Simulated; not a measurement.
# H-terminated Si(111) with 2 oxygen atoms in back bonds of a 2×2 cell: bands and core levels, part 4 of 4

Aim: core-level components, unfolded bands and work function of H-terminated Si(111) with 2 oxygen atoms in back bonds of a 2×2 cell.

DFT, PBE, plane-wave PAW, scalar-relativistic; PAW set soft_1.

So far, gap on the k-mesh (eV): step 2 (relaxation) 1.10.

### 4. Z+1 stand-in on atom 5

System of this step: Si23PH8O2. The cell holds 34 atoms: 8 H, 1 P, 23 Si and 2 O. Cell: a = 7.679 Å, b = 7.679 Å, c = 24.484 Å, α = 90.0°, β = 90.0°, γ = 60.0°. It derives from Si. Regions: ad, 6 atoms (4 H and 2 O); L1, 4 atoms (1 P and 3 Si); L2, 4 atoms (4 Si); L3, 4 atoms (4 Si); mid, 4 atoms (4 Si); rest, 12 atoms (8 Si and 4 H). Vacuum lies along c.

An atom with a screened core hole acts much like the next element, so total energies with that element on different sites give core-level shifts.

The input, input.yaml:

```yaml
crystal:
  lattice:
    - [7.6791796437, 0.0, 0.0]
    - [3.8395898218, 6.6503646517, 0.0]
    - [0.0, 0.0, 24.4837769138]
  atoms:
    - { symbol: H, position: [0.1756984466, -0.0878492233, 0.7206610724] }
    - { symbol: H, position: [0.4789146164, 0.0064209958, 0.6943592672] }
    - { symbol: H, position: [0.0022786516, 0.4988606742, 0.6912152865] }
    - { symbol: H, position: [0.4789146164, 0.5146643879, 0.6943592672] }
    - { symbol: P, position: [0.0796196049, -0.0398098024, 0.6657403399] }
    - { symbol: Si, position: [0.4869137987, 0.004404908, 0.6330353837] }
    - { symbol: Si, position: [0.0006670968, 0.4996664516, 0.6299806186] }
    - { symbol: Si, position: [0.4869137987, 0.5086812933, 0.6330353837] }
    - { symbol: O, position: [0.9263136387, 0.2000643054, 0.659919218] }
    - { symbol: O, position: [0.9263136387, 0.8736220559, 0.659919218] }
    - { symbol: Si, position: [0.8193264846, 0.3540436491, 0.6065095014] }
    - { symbol: Si, position: [0.33112274, 0.33443863, 0.599928688] }
    - { symbol: Si, position: [0.8193264846, 0.8266298663, 0.6065095014] }
    - { symbol: Si, position: [0.3286663254, 0.8356668373, 0.599758322] }
    - { symbol: Si, position: [0.8343986472, 0.3244708465, 0.50885105] }
    - { symbol: Si, position: [0.3318263432, 0.3340868284, 0.5046065671] }
    - { symbol: Si, position: [0.8343986472, 0.8411305063, 0.50885105] }
    - { symbol: Si, position: [0.3313900006, 0.8343049997, 0.5044295824] }
    - { symbol: Si, position: [0.1639242222, 0.1678059992, 0.4734818078] }
    - { symbol: Si, position: [0.6646677002, 0.1676661499, 0.4729633176] }
    - { symbol: Si, position: [0.1639242222, 0.6682697786, 0.4734818078] }
    - { symbol: Si, position: [0.6714955991, 0.6642522005, 0.4763180159] }
    - { symbol: Si, position: [0.166666667, 0.1666666665, 0.377546039] }
    - { symbol: Si, position: [0.666666667, 0.1666666665, 0.377546039] }
    - { symbol: Si, position: [0.166666667, 0.6666666665, 0.377546039] }
    - { symbol: Si, position: [0.666666667, 0.6666666665, 0.377546039] }
    - { symbol: Si, position: [0.0, 0.0, 0.345534924] }
    - { symbol: Si, position: [0.5, 0.0, 0.345534924] }
    - { symbol: Si, position: [0.0, 0.5, 0.345534924] }
    - { symbol: Si, position: [0.5, 0.5, 0.345534924] }
    - { symbol: H, position: [0.0, 0.0, 0.285903602] }
    - { symbol: H, position: [0.5, 0.0, 0.285903602] }
    - { symbol: H, position: [0.0, 0.5, 0.285903602] }
    - { symbol: H, position: [0.5, 0.5, 0.285903602] }
kpoints:
  mp_grid: { grid: [3, 3, 1] }
scf:
  occupations: { method: fermi_dirac, width: 0.02 }
  n_extra_bands: 26
hamiltonian:
  xc: pbe
  pseudopotentials: { kind: paw, paw: { folder: soft_1 } }
output:
  forces: true
  write_potential: true
  volumetric_format: []
efield:
  axis: 3
  dipole_correction: true
```

On the command line:

```
$ dft run input.yaml --threads 4 --pin off --max-ram 11264MiB --backend cpu --events-out ev --progress --plain --runs-dir out
```

Numbers of over 12 decimals in the logs are rounded to 6 here.

Log:

```text
[...]
Crystal: 34 atoms, lattice volume = 1250.370 Å³
Basis set: ecut = 420 eV, 24399 PW (Γ), exchange–correlation on 108×108×360 points (8 copies of the dense FFT grid, shifted against one another)
Bands: 85, of which v1, the nominal top of the filled ones, is band 59 counted from 1 (58 counted from 0)
Symmetry: 2 space group operations
[...]
k-points: 4 of 9 (time reversal used)
[...]
SCF iter   1: F=—  HF=-16646.039687 eV  |F-HF|=—  |Δ(HF+E_count)|=         —  Δρ=4.72e-2  dr2=2.70e1  ethr=3.10e-3  p=-0.000 e·Å  D=-1.46e-7 V/Å  ΔV_dip=0.00 eV  dr2_dipole=3.13e-1  V_vac-E_F(+/−)=5.48/5.48 eV  ⟨swp⟩=10.2  Hψ=2274  notcnv=0  defer=16
[...]
SCF iter  14: F=-16638.405226 eV  HF=-16638.405226 eV  |F-HF|=7.05e-8  |Δ(HF+E_count)|=   1.53e-7  Δρ=8.96e-7  dr2=2.29e-8  ethr=8.55e-11  p=0.172 e·Å  D=2.49e-2 V/Å  ΔV_dip=-0.61 eV  dr2_dipole=1.30e-9  V_vac-E_F(+/−)=3.04/3.65 eV  ⟨swp⟩=32.0  Hψ=4304  notcnv=0
SCF 1 converged in 14 iterations: F = -16638.405226 eV  dr2 = 2.29e-8
[...]
SCF converged after 14 iterations
Free energy (F): -16638.405226 eV
[...]
Internal energy: -16638.390648 eV  (E = F + TS)
E sigma→0 (E₀):  -16638.397937 eV
Entropy (-TS):   -0.014578 eV (-0.429 meV/atom)
Fermi energy:    0.985518 eV
Dipole field:    D = 0.024897 V/Å  (p = 0.172041 e·Å, saw-weighted, corrected)
Work function:   Φ+ = 3.0397 eV   Φ− = 3.6493 eV
[...]
--- Forces (eV/Å), atoms counted from 1 ---
  atom   1  H     -0.92050438     0.53145345    -0.83051429
  atom   2  H     -0.02908908     0.00982265     0.11054549
  atom   3  H      0.02019840    -0.01166155     0.09478027
  atom   4  H     -0.02305120     0.02028056     0.11054549
  atom   5  P     -0.98244107     0.56721261    -0.97711838
  atom   6  Si    -0.08792600     0.28805996     0.03410756
  atom   7  Si     0.10571966    -0.06103728    -0.03784709
  atom   8  Si    -0.29343024    -0.06788383     0.03410756
  atom   9  O      0.42288919    -2.86927321     1.92944261
  atom  10  O      2.69630809     1.06840382     1.92944261
  atom  11  Si    -0.04710211     0.68588882    -1.56213943
  atom  12  Si     0.01463199    -0.00844778     0.10686224
  atom  13  Si    -0.61754819    -0.30215279    -1.56213943
  atom  14  Si    -0.17624604     0.10175570     0.26852907
  atom  15  Si    -0.02465914     0.10981928     0.12623701
  atom  16  Si     0.01850931    -0.01068636    -0.09989044
  atom  17  Si    -0.10743585    -0.03355420     0.12623701
  atom  18  Si    -0.02732993     0.01577894    -0.20722979
  atom  19  Si    -0.02687610     0.03435766     0.11222055
  atom  20  Si     0.02281726    -0.01317355     0.16084944
  atom  21  Si    -0.04319266     0.00609656     0.11222055
  atom  22  Si     0.12837649    -0.07411820     0.05739680
  atom  23  Si    -0.04602681     0.02209898    -0.19049473
  atom  24  Si     0.01891722    -0.01092186    -0.27095617
  atom  25  Si    -0.04215168     0.02881090    -0.19049473
  atom  26  Si     0.04236144    -0.02445739     0.19589842
  atom  27  Si     0.00083420    -0.00048162     0.85935171
  atom  28  Si     0.00694487     0.01450547     0.89866155
  atom  29  Si     0.00130813    -0.00075525     0.85909667
  atom  30  Si    -0.00908967    -0.01326717     0.89866155
  atom  31  H      0.00181107    -0.00104562    -0.77014217
  atom  32  H     -0.00804378     0.00237853    -0.77300266
  atom  33  H      0.01663876    -0.00960639    -0.78021295
  atom  34  H     -0.00608176     0.00577685    -0.77300266
  max |Σ_I F_I| component: 4.04e-5 eV/Å
--- Band table (eV) ---
  k-point 0: bands = [... 55 lower, -0.6422, -0.2037, -0.1773, 0.8049, 0.9921, 1.1175, 1.1746, 1.4488, ... 22 higher]
  k-point 1: bands = [... 55 lower, -1.3208, -1.0136, -0.5882, 1.0043, 1.2776, 1.4313, 1.7816, 1.8909, ... 22 higher]
  k-point 2: bands = [... 55 lower, -1.1867, -1.0385, -0.5847, 0.9097, 1.3070, 1.4607, 1.6109, 1.9447, ... 22 higher]
  k-point 3: bands = [... 55 lower, -1.4959, -1.3410, -1.2063, 1.3100, 1.4859, 1.5859, 2.2434, 2.3628, ... 22 higher]
```

Elapsed: 31 s, on 4 threads of Arm Neoverse V1, shared host; peak memory 2.2 GiB.

This run has no spin polarisation although its electron count is odd.

Numbers from this step:

```yaml
free_energy: -16638.4052 eV
energy_at_zero_smearing: -16638.3979 eV
smearing_term_ts: 0.01458 eV
fermi_energy: 0.9855 eV
```

### 5. Z+1 stand-in on atom 8

System of this step: Si23PH8O2. The cell holds 34 atoms: 8 H, 23 Si, 1 P and 2 O. Its edges and angles: a = 7.679 Å, b = 7.679 Å, c = 24.484 Å, α = 90.0°, β = 90.0°, γ = 60.0°. It derives from Si. Regions: ad, 6 atoms (4 H and 2 O); L1, 4 atoms (3 Si and 1 P); L2, 4 atoms (4 Si); L3, 4 atoms (4 Si); mid, 4 atoms (4 Si); rest, 12 atoms (8 Si and 4 H). Vacuum lies along c.

The same swap on atom 8.

Changes to input.yaml since step 4:

```diff
@@ -10,6 +10,6 @@
     - { symbol: H, position: [0.4789146164, 0.5146643879, 0.6943592672] }
-    - { symbol: P, position: [0.0796196049, -0.0398098024, 0.6657403399] }
+    - { symbol: Si, position: [0.0796196049, -0.0398098024, 0.6657403399] }
     - { symbol: Si, position: [0.4869137987, 0.004404908, 0.6330353837] }
     - { symbol: Si, position: [0.0006670968, 0.4996664516, 0.6299806186] }
-    - { symbol: Si, position: [0.4869137987, 0.5086812933, 0.6330353837] }
+    - { symbol: P, position: [0.4869137987, 0.5086812933, 0.6330353837] }
     - { symbol: O, position: [0.9263136387, 0.2000643054, 0.659919218] }
```

Log:

```text
[...]
Crystal: 34 atoms, lattice volume = 1250.370 Å³
Basis set: ecut = 420 eV, 24399 PW (Γ), exchange–correlation on 108×108×360 points (8 copies of the dense FFT grid, shifted against one another)
Bands: 85, of which v1, the nominal top of the filled ones, is band 59 counted from 1 (58 counted from 0)
Symmetry: 1 space group operations
[...]
k-point 1: bands = [... 55 lower, -1.4448, -1.0982, -0.8001, 0.8119, 1.1623, 1.5378, 1.5936, 1.7854, ... 22 higher]
  k-point 2: bands = [... 55 lower, -1.3607, -0.9660, -0.7362, 0.7412, 1.1568, 1.4132, 1.6878, 1.8147, ... 22 higher]
  k-point 4: bands = [... 55 lower, -1.6529, -1.3481, -1.1720, 1.3844, 1.6178, 1.8423, 1.9557, 2.1208, ... 22 higher]
[key lines of the parts left out:]
SCF converged after 12 iterations
Free energy (F): -16640.225078 eV
Fermi energy:    0.831935 eV
Dipole field:    D = 0.002489 V/Å  (p = 0.017200 e·Å, saw-weighted, corrected)
Work function:   Φ+ = 3.5381 eV   Φ− = 3.5991 eV
```

Run time: 33 s. Hardware: 4 threads; peak memory 2.4 GiB; 2.2 min of CPU time.

This step gave:

- free energy: -16640.2251 eV
- energy at zero smearing: -16640.2217 eV
- smearing term TS: 0.006759 eV
- Fermi energy: 0.8319 eV
- symmetry operations: 1

### 6. Z+1 stand-in on atom 11

System of this step: Si23PH8O2. The cell holds 34 atoms: 8 H, 23 Si, 2 O and 1 P. Cell: a = 7.679 Å, b = 7.679 Å, c = 24.484 Å, α = 90.0°, β = 90.0°, γ = 60.0°. It derives from Si. Regions: ad, 6 atoms (4 H and 2 O); L1, 4 atoms (4 Si); L2, 4 atoms (1 P and 3 Si); L3, 4 atoms (4 Si); mid, 4 atoms (4 Si); rest, 12 atoms (8 Si and 4 H). Vacuum lies along c.

The same swap on atom 11.

Changes to input.yaml since step 5:

```diff
@@ -13,6 +13,6 @@
     - { symbol: Si, position: [0.0006670968, 0.4996664516, 0.6299806186] }
-    - { symbol: P, position: [0.4869137987, 0.5086812933, 0.6330353837] }
+    - { symbol: Si, position: [0.4869137987, 0.5086812933, 0.6330353837] }
     - { symbol: O, position: [0.9263136387, 0.2000643054, 0.659919218] }
     - { symbol: O, position: [0.9263136387, 0.8736220559, 0.659919218] }
-    - { symbol: Si, position: [0.8193264846, 0.3540436491, 0.6065095014] }
+    - { symbol: P, position: [0.8193264846, 0.3540436491, 0.6065095014] }
     - { symbol: Si, position: [0.33112274, 0.33443863, 0.599928688] }
```

Log:

```text
[...]
Crystal: 34 atoms, lattice volume = 1250.370 Å³
Basis set: ecut = 420 eV, 24399 PW (Γ), exchange–correlation on 108×108×360 points (8 copies of the dense FFT grid, shifted against one another)
Bands: 85, of which v1, the nominal top of the filled ones, is band 59 counted from 1 (58 counted from 0)
Symmetry: 1 space group operations
[...]
k-point 1: bands = [... 55 lower, -1.5005, -1.4300, -0.8644, 0.6022, 0.9868, 1.3884, 1.5158, 1.7143, ... 22 higher]
  k-point 2: bands = [... 55 lower, -1.3729, -1.3121, -0.8397, 0.8022, 0.9908, 1.4463, 1.5994, 1.7735, ... 22 higher]
  k-point 4: bands = [... 55 lower, -1.7017, -1.5608, -1.3258, 0.9688, 1.5093, 1.8854, 2.1082, 2.1831, ... 22 higher]
[key lines of the parts left out:]
SCF converged after 14 iterations
Free energy (F): -16639.636691 eV
Fermi energy:    0.811904 eV
Dipole field:    D = -0.006007 V/Å  (p = -0.041508 e·Å, saw-weighted, corrected)
Work function:   Φ+ = 3.6917 eV   Φ− = 3.5446 eV
```

Elapsed: 35 s, on 4 threads; peak memory 2.4 GiB; 2.2 min of CPU time.

This step gave:

* free energy: -16639.6367 eV
* energy at zero smearing: -16639.6320 eV
* smearing term TS: 0.009457 eV
* Fermi energy: 0.8119 eV

### 7. Z+1 stand-in on atom 19

System of this step: Si23PH8O2. The cell holds 34 atoms: 8 H, 23 Si, 2 O and 1 P. Its edges and angles: a = 7.679 Å, b = 7.679 Å, c = 24.484 Å, α = 90.0°, β = 90.0°, γ = 60.0°. It derives from Si. Regions: ad, 6 atoms (4 H and 2 O); L1, 4 atoms (4 Si); L2, 4 atoms (4 Si); L3, 4 atoms (4 Si); mid, 4 atoms (1 P and 3 Si); rest, 12 atoms (8 Si and 4 H). Vacuum lies along c.

The same swap on atom 19.

Changes to input.yaml since step 6:

```diff
@@ -16,3 +16,3 @@
     - { symbol: O, position: [0.9263136387, 0.8736220559, 0.659919218] }
-    - { symbol: P, position: [0.8193264846, 0.3540436491, 0.6065095014] }
+    - { symbol: Si, position: [0.8193264846, 0.3540436491, 0.6065095014] }
     - { symbol: Si, position: [0.33112274, 0.33443863, 0.599928688] }
@@ -24,3 +24,3 @@
     - { symbol: Si, position: [0.3313900006, 0.8343049997, 0.5044295824] }
-    - { symbol: Si, position: [0.1639242222, 0.1678059992, 0.4734818078] }
+    - { symbol: P, position: [0.1639242222, 0.1678059992, 0.4734818078] }
     - { symbol: Si, position: [0.6646677002, 0.1676661499, 0.4729633176] }
```

Log:

```text
[...]
Crystal: 34 atoms, lattice volume = 1250.370 Å³
Basis set: ecut = 420 eV, 24399 PW (Γ), exchange–correlation on 108×108×360 points (8 copies of the dense FFT grid, shifted against one another)
Bands: 85, of which v1, the nominal top of the filled ones, is band 59 counted from 1 (58 counted from 0)
Symmetry: 1 space group operations
[...]
k-point 1: bands = [... 55 lower, -1.3889, -1.0828, -0.8680, 0.6605, 1.1703, 1.3505, 1.5209, 1.6471, ... 22 higher]
  k-point 2: bands = [... 55 lower, -1.2881, -1.1038, -0.7766, 0.6694, 1.0989, 1.3720, 1.5519, 1.6507, ... 22 higher]
  k-point 4: bands = [... 55 lower, -1.7227, -1.2816, -1.1624, 1.4223, 1.5255, 1.7067, 1.9003, 2.0404, ... 22 higher]
[key lines of the parts left out:]
SCF converged after 15 iterations
Free energy (F): -16640.225097 eV
Fermi energy:    0.672407 eV
Dipole field:    D = -0.018307 V/Å  (p = -0.126498 e·Å, saw-weighted, corrected)
Work function:   Φ+ = 3.9927 eV   Φ− = 3.5445 eV
```

Run time: 35 s. Hardware: 4 threads; peak memory 2.4 GiB; 2.3 min of CPU time.

This step gave:

* free energy: -16640.2251 eV
* energy at zero smearing: -16640.2156 eV
* smearing term TS: 0.01907 eV
* Fermi energy: 0.6724 eV

### 8. Shifts from the Z+1 runs

An atom with a screened core hole acts like the next element, so the difference of two such total energies is the shift between the two sites; positive is more bound. Shifts count from the last listed atom of each element.

```
atom   region  replaced by  shell meant  free energy (eV)  shift (eV)
 Si5  layer 1            P           2p        -16638.405       +1.82
 Si8  layer 1            P           2p        -16640.225       +0.00
Si11  layer 2            P           2p        -16639.637       +0.59
Si19   middle            P           2p        -16640.225       +0.00
```

The stand-in's nearest image is 7.7 Å away. The method gives no absolute levels and the same shift for every shell of an atom. Sites with equal energies can be equivalent by symmetry.

### 9. Summary of results

| Quantity | Value |
| --- | --- |
| ionisation potential | 5.09 eV (upper face; lower face 4.68 eV) |
| electron affinity (Kohn–Sham) | 3.98 eV (slab's lowest empty level against the upper vacuum) |
| Si core shifts among the listed atoms, from the last listed one | +0.00 to +1.82 eV |

**Reading.** The valence top of H-terminated Si(111) with 2 oxygen atoms in back bonds of a 2×2 cell lies 5.09 eV (upper face; lower face 4.68 eV) below the vacuum and the lowest empty level 3.98 eV below the vacuum of the upper face. Only the strongest levels a point were stored, too few to count surface states. The upper face's value lies 0.40 eV above that of the hydrogen-covered lower face; the difference is the dipole step of the groups. Core shifts by the Z+1 route: Si +0.00 to +1.82 eV. Among the sites run, the most bound Si 2p level is that of Si5 (layer 1), bonded to 2 O, 1 Si and 1 H; the least bound, 1.82 eV shallower, that of Si19 (middle), tied with Si8, bonded to 4 Si. That is the order that electronegative neighbours give as a rule, though screening of the hole enters too. With the next element in place the extra electron enters the lowest empty band of the cell, and its attraction to the stand-in enters the order. At 21.2 eV the valence spectrum has its highest listed peaks within 10.8 eV at 4.1 eV (O 2p) and 9.2 eV (O 2p). At 1486.7 eV the valence spectrum has its highest listed peaks within 13 eV at 2.4 eV (Si 3p), 3.5 eV (mixed, Si 3p leading), 6.5 eV (Si 3s) and 9.3 eV (Si 3s). The shell named is the one with most of the intensity, cross sections included, not always the one with most states there. In the main run, from 1486.7 eV towards hard X-rays the Si 3s share grows by 22 points, as its cross section falls more slowly with photon energy than those of the shells it gains on. The spectra rest on a 3×3×1 mesh, so closely spaced maxima can be ripples of the mesh. The slab's own atoms span 7.8 Å, so bulk bands appear as a few quantum-well levels, and states of the two faces can mix. The affinity uses the Kohn–Sham gap, which is too small, so the true affinity is lower and the true ionisation potential usually higher.

[Logs are printed without paths, hosts, clocks, repeated set-up lines and the standing remarks that a program may print on its own settings, such as how far it seeks lower states.]

[Hosts, paths, dates, database ids (printed as entryN), source tags and the programs' standing remarks are cut or masked in the printed files.]

[Maps of the electrostatic potential energy from the program leave out the sawtooth potential of an applied field or a dipole correction, so their vacuum need not be flat; work functions include it.]
